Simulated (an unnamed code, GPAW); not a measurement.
## 1T-PtSeTe under Ga2SeTe, AA': converging a work function

Aim: the settings at which the work function of 1T-PtSeTe under Ga2SeTe, AA' stops moving. Where a layer proves gapped, the work function hangs on where the smearing puts the Fermi level, and the band edges take its place.

Main program and level: GPAW 26.7.0 and the unnamed code; unnamed-code plane waves; layer without images along its normal, relaxation of atoms and in-plane cell, with D3(BJ) dispersion, in the first sound run; inputs show where later runs differ.

## (1) Starting point

The cell holds 7 atoms: 2 Te, 1 Pt, 2 Se and 2 Ga. Its edges and angles: a = 3.924 Å, b = 3.924 Å, c = 24.147 Å, α = 90.0°, β = 90.0°, γ = 120.0°. Regions: layer 1: 1T-PtSeTe, 3 atoms (1 Te, 1 Pt and 1 Se); layer 2: Ga2SeTe, 4 atoms (1 Te, 2 Ga and 1 Se). Vacuum lies along c.

## (2) Relaxing the atoms

Forces are removed first; all later runs use this geometry.

Contents of input.yaml:

```yaml
crystal:
  lattice:
    - [3.9237, 0.0, 0.0]
    - [-1.96185, 3.3980238768, 0.0]
    - [0.0, 0.0, 24.1466747519]
  atoms:
    - { symbol: Te, position: [0.6666666667, 0.3333333333, 0.2898949885] }
    - { symbol: Pt, position: [0.0, 0.0, 0.3462889734] }
    - { symbol: Se, position: [0.3333333333, 0.6666666667, 0.3864849126] }
    - { symbol: Te, position: [0.0, 0.0, 0.5190083359] }
    - { symbol: Ga, position: [0.3333333333, 0.6666666667, 0.5727401419] }
    - { symbol: Ga, position: [0.3333333333, 0.6666666667, 0.6737892521] }
    - { symbol: Se, position: [0.0, 0.0, 0.7101050115] }
  periodic: [true, true, false]
kpoints:
  mp_grid: { grid: [9, 9, 1] }
hamiltonian:
  xc: pbe
  dispersion: d3bj
scf:
  occupations: { method: fermi_dirac, width: 0.05 }
relax:
  f_tol: 0.01
  max_steps: 90
  cell: {}
```

Launch:

```sh
$ dft run input.yaml --threads 4 --pin off --max-ram 8192MiB --backend cpu --events-out ev --progress --plain --runs-dir out
```

Numbers of over 12 decimals in the logs are rounded to 6 here.

Output:

```text
Warning: crystal.periodic: the lattice vector that does not repeat stood 0.000° off the slab's normal, 24.147 Å along it as the deck builds it. The run solves the slab on a vector along the normal, 44.093 Å long, with every atom where it was (on the deck's vector they left 14.00 Å outside them, and the widest stretch free of ions among them is 3.20 Å). A fractional position that the run reports is one of the run's ce [...]
crystal.periodic: the lattice vector that does not repeat stood 0.000° off the slab's normal, 24.147 Å along it as the deck builds it. The run solves the slab on a vector along the normal, 44.093 Å long, with every atom where it was (on the deck's vector they left 14.00 Å outside them, and the widest stretch free of ions among them is 3.20 Å). A fractional position that the run reports is one of the run's cell, which [...]
Engine: dft, aarch64-unknown-linux-gnu
Pseudopotentials: kind: paw
Pseudopotential: Te, paw, valence charge 16, recommended cutoff 420 eV (normal), Te.paw
Pseudopotential: Pt, paw, valence charge 18, recommended cutoff 420 eV (normal), Pt.paw
Pseudopotential: Se, paw, valence charge 16, recommended cutoff 420 eV (normal), Se.paw
Pseudopotential: Ga, paw, valence charge 13, recommended cutoff 420 eV (normal), Ga.paw
Functional definition: PBE
  parameter kappa = 0.804
  parameter beta = 0.066725
  exchange = pbe_x(kappa = kappa, mu = beta*pi^2/3)
  correlation = pbe_c(beta = beta)
Crystal: 7 atoms, lattice volume = 587.889 Å³
Basis set: ecut = 420 eV, 11631 PW (Γ), exchange–correlation on 54×54×600 points (8 copies of the dense FFT grid, shifted against one another)
Bands: 65, of which v1, the nominal top of the filled ones, is band 54 counted from 1 (53 counted from 0)
Symmetry: 6 space group operations
Space group: P3m1 (ITA 156), of the structure as read, at distance tolerance 8.4e-5 Å
k-points: 12 of 81 (time reversal used)
Non-local potential: Te, projectors of the file, l = 0: 2, l = 1: 2, l = 2: 2, l = 3: 2
Non-local potential: Pt, projectors of the file, l = 0: 3, l = 1: 2, l = 2: 2, l = 3: 1
Non-local potential: Se, projectors of the file, l = 0: 2, l = 1: 2, l = 2: 3, l = 3: 1
Non-local potential: Ga, projectors of the file, l = 0: 2, l = 1: 2, l = 2: 3, l = 3: 1
PAW form: soft (Blöchl's): semilocal exchange-correlation on the pseudo side does not see the compensation charge
PAW one-centre angular grid: Te, 590 points (default); XC on 64 Gauss nodes
PAW one-centre angular grid: Pt, 590 points (default); XC on 64 Gauss nodes
PAW one-centre angular grid: Se, 590 points (default); XC on 64 Gauss nodes
PAW one-centre angular grid: Ga, 590 points (default); XC on 64 Gauss nodes
Initial density: superposition of atomic densities (neutral atoms: chi_scale 0, normalization atom), corrected by the library's trained network
Initial wavefunctions: pseudopotential atomic-orbital guess
Functional: x = pbe(κ = 0.804, μ = 0.219515), c = pbe(β = 0.066725)
SCF iter   1: F=—  HF=-44991.592761 eV  |F-HF|=—  |Δ(HF+E_count)|=         —  Δρ=1.37e-3  dr2=3.92e-2  ethr=1.77e-3  ⟨swp⟩=12.7  Hψ=4316  notcnv=0  defer=22
preconditioner: auto → LDOS  [insulator: Δε(μ)=0.344 eV  Ē_g=12.407 eV  σ=0.050 eV  W_gap=0.92  n_scr=106 (ndim 8)  ℏωp=11.9 eV  f_vac=0.689  D(μ)=0.15/eV (n_scr^D=2)  ε∞_Penn≈1.9  β→1.0]
SCF iter   2: F=—  HF=-44991.606678 eV  |F-HF|=—  |Δ(HF+E_count)|=   1.39e-2  Δρ=1.38e-3  dr2=1.28e-1  ethr=3.63e-5  ⟨swp⟩=4.2  Hψ=2073  notcnv=0  defer=38
SCF iter   3: F=—  HF=-44991.593036 eV  |F-HF|=—  |Δ(HF+E_count)|=   1.36e-2  Δρ=4.07e-4  dr2=1.10e-2  ethr=3.63e-5  ⟨swp⟩=3.3  Hψ=1535  notcnv=0  defer=38
SCF iter   4: F=—  HF=-44991.591775 eV  |F-HF|=—  |Δ(HF+E_count)|=   1.26e-3  Δρ=1.21e-4  dr2=3.22e-4  ethr=1.02e-5  ⟨swp⟩=2.5  Hψ=1174  notcnv=0  defer=35
SCF iter   5: F=—  HF=-44991.591709 eV  |F-HF|=—  |Δ(HF+E_count)|=   6.64e-5  Δρ=3.85e-5  dr2=2.11e-5  ethr=2.98e-7  ⟨swp⟩=3.2  Hψ=1422  notcnv=0  defer=35
SCF iter   6: F=—  HF=-44991.591718 eV  |F-HF|=—  |Δ(HF+E_count)|=   9.03e-6  Δρ=1.87e-5  dr2=1.24e-5  ethr=1.95e-8  ⟨swp⟩=3.4  Hψ=1552  notcnv=0  defer=35
SCF iter   7: F=—  HF=-44991.591716 eV  |F-HF|=—  |Δ(HF+E_count)|=   1.37e-6  Δρ=9.71e-6  dr2=1.99e-6  ethr=1.15e-8  ⟨swp⟩=2.8  Hψ=950  notcnv=0  defer=35
SCF iter   8: F=—  HF=-44991.591716 eV  |F-HF|=—  |Δ(HF+E_count)|=   1.64e-8  Δρ=3.05e-6  dr2=1.94e-7  ethr=1.84e-9  ⟨swp⟩=3.2  Hψ=1373  notcnv=0  defer=35
SCF iter   9: F=-44991.591716 eV  HF=-44991.591716 eV  |F-HF|=1.09e-10  |Δ(HF+E_count)|=   1.70e-8  Δρ=1.00e-6  dr2=1.78e-8  ethr=9.26e-11  ⟨swp⟩=7.0  Hψ=3164  notcnv=0
SCF 1 converged in 9 iterations: F = -44991.591716 eV  dr2 = 1.78e-8
  greatest PAW one-centre occupation: 1.000 electrons in one spin orbital (limit 2), on the Pt atom at site 1 (counted from 0), in its partial waves of l = 0
relax step   1: F+E_penalty+E_count = -44991.59171623 eV  Δ(F+E_penalty+E_count) = +0.000e0 eV  max|allowed force component| = 2.758e0 eV/Å  Δτ_max = 0.0000 Å  P = +6.256 N/m  Ω = 587.889 Å³  fix = [c, alpha, beta]  reactions: c +0.000 N/m  (9 SCF iters, dr2 threshold 1.00e-7 eV, accepted)
Crystal: 7 atoms, lattice volume = 590.825 Å³
Basis set: ecut = 420 eV, 11727 PW (Γ), exchange–correlation on 54×54×600 points (8 copies of the dense FFT grid, shifted against one another)
Initial density: handed on by an earlier stage of this run
Initial wavefunctions: those handed on with the density
iter 1 solved again at ethr=1.17e-4 eV; its pass at ethr=3.10e-3 eV (dr2=1.26e-1 eV) is discarded
SCF iter   1: F=—  HF=-44992.147600 eV  |F-HF|=—  |Δ(HF+E_count)|=         —  Δρ=5.54e-3  dr2=1.27e-1  ethr=1.17e-4  ⟨swp⟩=4.8  Hψ=3821  notcnv=0  defer=1
preconditioner: auto → LDOS  [insulator: Δε(μ)=0.342 eV  Ē_g=12.145 eV  σ=0.050 eV  W_gap=0.93  n_scr=106 (ndim 8)  ℏωp=11.8 eV  f_vac=0.685  D(μ)=0.14/eV (n_scr^D=2)  ε∞_Penn≈1.9  β→1.0]
SCF iter   2: F=—  HF=-44992.165750 eV  |F-HF|=—  |Δ(HF+E_count)|=   1.82e-2  Δρ=2.35e-3  dr2=2.30e-1  ethr=1.17e-4  ⟨swp⟩=5.9  Hψ=2165  notcnv=0  defer=6
preconditioner: auto → Resta (q_TF=auto, 2.055 Å⁻¹)  ε∞=1.9  [insulator: Δε(μ)=0.461 eV  Ē_g=12.202 eV  σ=0.050 eV  W_gap=0.98  n_scr=106 (ndim 8)  ℏωp=11.8 eV  f_vac=0.685  D(μ)=0.05/eV (n_scr^D=0)  ε∞_Penn≈1.9  vacuum switching on, ρ_ref=1.1e-2 e/Å³  β→0.5]
SCF iter   3: F=—  HF=-44992.134774 eV  |F-HF|=—  |Δ(HF+E_count)|=   3.10e-2  Δρ=1.42e-3  dr2=6.50e-2  ethr=1.17e-4  ⟨swp⟩=5.1  Hψ=1442  notcnv=0  defer=34
SCF iter   4: F=—  HF=-44992.130072 eV  |F-HF|=—  |Δ(HF+E_count)|=   4.70e-3  Δρ=9.18e-4  dr2=2.16e-2  ethr=6.02e-5  ⟨swp⟩=3.7  Hψ=1191  notcnv=0  defer=37
[...]
SCF iter   6: F=—  HF=-44992.178733 eV  |F-HF|=—  |Δ(HF+E_count)|=   6.07e-5  Δρ=9.75e-5  dr2=9.33e-5  ethr=6.59e-7  ⟨swp⟩=2.7  Hψ=1375  notcnv=0  defer=32
SCF iter   7: F=—  HF=-44992.178699 eV  |F-HF|=—  |Δ(HF+E_count)|=   3.45e-5  Δρ=2.81e-5  dr2=1.21e-5  ethr=8.64e-8  ⟨swp⟩=3.2  Hψ=1518  notcnv=0  defer=32
SCF iter   8: F=—  HF=-44992.178701 eV  |F-HF|=—  |Δ(HF+E_count)|=   2.00e-6  Δρ=8.56e-6  dr2=1.12e-6  ethr=1.12e-8  ⟨swp⟩=2.8  Hψ=1162  notcnv=0  defer=32
SCF iter   9: F=-44992.178701 eV  HF=-44992.178701 eV  |F-HF|=8.18e-8  |Δ(HF+E_count)|=   3.11e-7  Δρ=3.71e-6  dr2=2.18e-7  ethr=6.48e-10  ⟨swp⟩=6.5  Hψ=3115  notcnv=0
SCF 3 converged in 9 iterations: F = -44992.178701 eV  dr2 = 2.18e-7
relax step   3: F+E_penalty+E_count = -44992.17870110 eV  Δ(F+E_penalty+E_count) = -4.986e-2 eV  max|allowed force component| = 1.523e-1 eV/Å  Δτ_max = 0.1815 Å  P = -0.542 N/m  Ω = 580.522 Å³  energy of the carried Pulay correction = +4.781e-4 eV  fix = [c, alpha, beta]  reactions: c -0.000 N/m  (9 SCF iters, dr2 threshold 7.00e-7 eV, accepted)
[...]
relax step   4: F+E_penalty+E_count = -44992.17951529 eV  Δ(F+E_penalty+E_count) = -8.142e-4 eV  max|allowed force component| = 4.974e-2 eV/Å  Δτ_max = 0.0622 Å  P = +0.023 N/m  Ω = 577.344 Å³  energy of the carried Pulay correction = +6.861e-4 eV  fix = [c, alpha, beta]  reactions: c +0.000 N/m  (8 SCF iters, dr2 threshold 7.00e-7 eV, accepted)
[...]
relax step   5: F+E_penalty+E_count = -44992.18127566 eV  Δ(F+E_penalty+E_count) = -1.760e-3 eV  max|allowed force component| = 2.410e-2 eV/Å  Δτ_max = 0.0475 Å  P = -0.020 N/m  Ω = 577.873 Å³  energy of the carried Pulay correction = +6.514e-4 eV  fix = [c, alpha, beta]  reactions: c -0.000 N/m  (10 SCF iters, dr2 threshold 1.55e-7 eV, accepted)
[...]
relax step   6: F+E_penalty+E_count = -44992.18136607 eV  Δ(F+E_penalty+E_count) = -9.041e-5 eV  max|allowed force component| = 1.381e-2 eV/Å  Δτ_max = 0.0083 Å  P = +0.032 N/m  Ω = 577.796 Å³  energy of the carried Pulay correction = +6.565e-4 eV  fix = [c, alpha, beta]  reactions: c +0.000 N/m  (9 SCF iters, dr2 threshold 3.63e-8 eV, accepted)
[...]
relax step   7: F+E_penalty+E_count = -44992.18137562 eV  Δ(F+E_penalty+E_count) = -9.547e-6 eV  max|allowed force component| = 2.400e-4 eV/Å  Δτ_max = 0.0010 Å  P = +0.000 N/m  Ω = 577.859 Å³  energy of the carried Pulay correction = +6.523e-4 eV  fix = [c, alpha, beta]  reactions: c +0.000 N/m  (7 SCF iters, dr2 threshold 1.19e-8 eV, accepted)
Initial wavefunctions: pseudopotential atomic-orbital guess (no wavefunctions were taken with the density)
iter 1 solved again at ethr=1.76e-6 eV; its pass at ethr=3.10e-3 eV (dr2=1.90e-3 eV) is discarded
SCF iter   1: F=—  HF=-44992.180775 eV  |F-HF|=—  |Δ(HF+E_count)|=         —  Δρ=1.26e-5  dr2=2.95e-7  ethr=1.76e-6  ⟨swp⟩=6.0  Hψ=7057  notcnv=0
eigensolver tolerance schedule: the retry pair's looser diagonalisation over-reported the residual by 6437.71 of it (diagonalisation noise at an unbounded share of the residual, at the tolerance the schedule requests for it); recorded, not acted on — ethr = c·dr2/N_el stays at c = 1.0e-1
SCF iter   2: F=—  HF=-44992.180760 eV  |F-HF|=—  |Δ(HF+E_count)|=   1.48e-5  Δρ=1.20e-5  dr2=1.02e-6  ethr=2.73e-10  ⟨swp⟩=5.5  Hψ=2741  notcnv=0
SCF iter   3: F=—  HF=-44992.180760 eV  |F-HF|=—  |Δ(HF+E_count)|=   3.16e-8  Δρ=6.90e-6  dr2=1.19e-6  ethr=2.73e-10  ⟨swp⟩=2.6  Hψ=1457  notcnv=0
SCF iter   4: F=—  HF=-44992.180760 eV  |F-HF|=—  |Δ(HF+E_count)|=   2.11e-8  Δρ=4.04e-6  dr2=5.96e-7  ethr=2.73e-10  ⟨swp⟩=2.9  Hψ=1127  notcnv=0
SCF iter   5: F=—  HF=-44992.180760 eV  |F-HF|=—  |Δ(HF+E_count)|=   3.37e-8  Δρ=1.48e-6  dr2=5.01e-8  ethr=2.73e-10  ⟨swp⟩=2.2  Hψ=1002  notcnv=0
SCF iter   6: F=—  HF=-44992.180760 eV  |F-HF|=—  |Δ(HF+E_count)|=   5.97e-9  Δρ=7.68e-7  dr2=1.31e-8  ethr=4.64e-11  ⟨swp⟩=2.6  Hψ=1235  notcnv=0
SCF iter   7: F=—  HF=-44992.180760 eV  |F-HF|=—  |Δ(HF+E_count)|=   1.78e-9  Δρ=5.26e-7  dr2=2.33e-9  ethr=1.21e-11  ⟨swp⟩=2.1  Hψ=1138  notcnv=0
SCF iter   8: F=—  HF=-44992.180760 eV  |F-HF|=—  |Δ(HF+E_count)|=  1.67e-10  Δρ=1.88e-7  dr2=1.13e-10  ethr=2.16e-12  ⟨swp⟩=2.8  Hψ=1265  notcnv=0
SCF iter   9: F=—  HF=-44992.180760 eV  |F-HF|=—  |Δ(HF+E_count)|=  3.13e-10  Δρ=7.97e-8  dr2=5.41e-11  ethr=1.00e-12  ⟨swp⟩=2.0  Hψ=1249  notcnv=0
SCF iter  10: F=-44992.180760 eV  HF=-44992.180760 eV  |F-HF|=3.57e-10  |Δ(HF+E_count)|=  4.87e-10  Δρ=3.38e-8  dr2=3.22e-12  ethr=1.00e-12  ⟨swp⟩=8.2  Hψ=4776  notcnv=0
SCF 8 converged in 10 iterations: F = -44992.180760 eV  dr2 = 3.22e-12
relax step   8: F+E_penalty+E_count = -44992.18076030 eV  Δ(F+E_penalty+E_count) = +6.153e-4 eV  max|allowed force component| = 2.639e-4 eV/Å  Δτ_max = 0.0000 Å  P = -0.000 N/m  Ω = 577.859 Å³  fix = [c, alpha, beta]  reactions: c -0.000 N/m  stress off target by 4.81e-4 N/m on what of the cell is left free  SCF on the basis re-selected at this cell (its energy is not comparable with the rows above)  (10 SCF iters)
basis re-selected at this cell: Δ(F+E_penalty+E_count) = +6.153e-4 eV, ΔP = -0.001 N/m vs the last step (what re-selecting the basis moved, of the pressure what is left beyond the Pulay correction that the steps carried, after the strain that the cell walked since its last selection, with what the two solves' SCF thresholds leave and, on support functions, any second-order correction that the steps lacked; it is no m [...]
SCF converged after 10 iterations
Free energy (F): -44992.180760 eV
Harris-Foulkes:  -44992.180760 eV  (|F-HF|=3.57e-10)
Internal energy: -44992.180007 eV  (E = F + TS)
E sigma→0 (E₀):  -44992.180384 eV
Entropy (-TS):   -0.000753 eV (-0.108 meV/atom)
Fermi energy:    -4.524726 eV
--- Per-component energies (eV) ---
  E_band       = -3230.358727
  E_kinetic    = 1466.137874
  E_local      = -548702.431612  (includes V_loc(G=0)·N_el)
  E_nonlocal   = -763.382681
  E_hartree    = 273512.664449
  E_xc         = -856.615957
  E_vxc        = -822.817886  (∫ρ·V_xc dr)
  E_paw        = -26578.871542  (= ΣΔE_a)
  E_vpaw       = -1433.191843  (= ΣTr[D̂ρ^β])
  E_aug_tail   = -0.001587  (compensation charges beyond the density's cutoff)
  E_ewald      = 256932.589886
  E_disp       = -2.268837  (pairwise vdW)
  E_smearing   = -0.000753  (= −TS)
  E_closure    = -0.000000  (closes the sum)
  Σ components = -44992.180760   (vs F -44992.180760, Δ=0.00e0)
--- Forces (eV/Å), atoms counted from 1 ---
  atom   1  Te     0.00000000     0.00000000    -0.00003841
  atom   2  Pt    -0.00000000    -0.00000000     0.00001358
  atom   3  Se    -0.00000000    -0.00000000     0.00013790
  atom   4  Te     0.00000000    -0.00000000     0.00003675
  atom   5  Ga    -0.00000000     0.00000000    -0.00002037
  atom   6  Ga     0.00000000     0.00000000    -0.00026398
  atom   7  Se     0.00000000    -0.00000000     0.00013418
  max |Σ_I F_I| component: 3.54e-7 eV/Å
--- 2D stress c σ (N/m, compression-positive) ---
       -0.000481       0.000000       0.000000
       -0.000000      -0.000481       0.000000
        0.000000       0.000000      -0.000000
  P = ½ c Tr σ = -0.0005 N/m
--- Relaxed structure (7 steps of the walk, 7 accepted, 1 SCFs on fresh bases) ---
  F+E_penalty+E_count = -44992.18076030 eV   max|allowed force component| = 2.639e-4 eV/Å   (the final SCF, on the basis selected at the relaxed cell)
  cell:  # Å, volume = 577.8589 Å³
    - [3.890085, 0, 0]
    - [-1.945042, 3.368912, 0]
    - [0, 0, 44.093350]
  atoms:
    - { symbol: Te, position: [0.666667, 0.333333, 0.153952] }
    - { symbol: Pt, position: [-1.0573552613708229e-17, -5.022437492359592e-17, 0.185809] }
    - { symbol: Se, position: [0.333333, 0.666667, 0.214787] }
    - { symbol: Te, position: [-1.0573552613708229e-17, -5.022437492359592e-17, 0.282904] }
    - { symbol: Ga, position: [0.333333, 0.666667, 0.313992] }
    - { symbol: Ga, position: [0.333333, 0.666667, 0.369400] }
    - { symbol: Se, position: [-1.0573552613708229e-17, -5.022437492359592e-17, 0.394923] }
```

Wall time 1.9 min (4 threads of Arm Neoverse V1, shared host); peak memory 1.3 GiB.

Step by step:

```tsv
step	energy less that of the first step (eV)	largest force component (eV/Å)	volume (Å³)
1	0.0000	2.7582	587.89
2	-0.5371	0.5885	590.83
3	-0.5870	0.1523	580.52
4	-0.5878	0.0497	577.34
5	-0.5896	0.0241	577.87
6	-0.5896	0.0138	577.80
7	-0.5897	0.0002	577.86
8*	-0.5890	0.0003	577.86
```

Relaxation steps marked * repeat the geometry before them on a plane-wave basis chosen anew for their cell, so energy and pressure can jump there.

The run keeps the 6 symmetry operations that it works with, so distortions that break them were not tested.

```tsv
cell as run	before	after	change
a (Å)	3.924	3.890	-0.9 %
b (Å)	3.924	3.890	-0.9 %
```

The atoms that moved most (Å, along periodic axes as changes of fractional coordinates times the final cell, across vacuum about the mean position):

```tsv
atom	dx	dy	dz	length
Se7	0.000	0.000	0.267	0.267
Te1	0.000	0.000	-0.212	0.212
Pt2	0.000	0.000	-0.169	0.169
Se3	0.000	0.000	0.138	0.138
Te4	0.000	0.000	-0.058	0.058
Ga6	0.000	0.000	0.018	0.018
Ga5	0.000	0.000	0.015	0.015
```

This step gave:

| Property | Result |
| --- | --- |
| free energy | -44992.1808 eV |
| smearing term TS | 7.53e-4 eV |
| gap by band count | 0.4594 eV |
| symmetry operations | 6 |

The relaxation lowered the energy of the cell by 0.589 eV.

(Part 1 of 3 ends here.)

[Logs are printed without paths, hosts, clocks, repeated set-up lines and the standing remarks that a program may print on its own settings, such as how far it seeks lower states.]

[Hosts, paths, dates, database ids (printed as entryN), source tags and the programs' standing remarks are cut or masked in the printed files.]
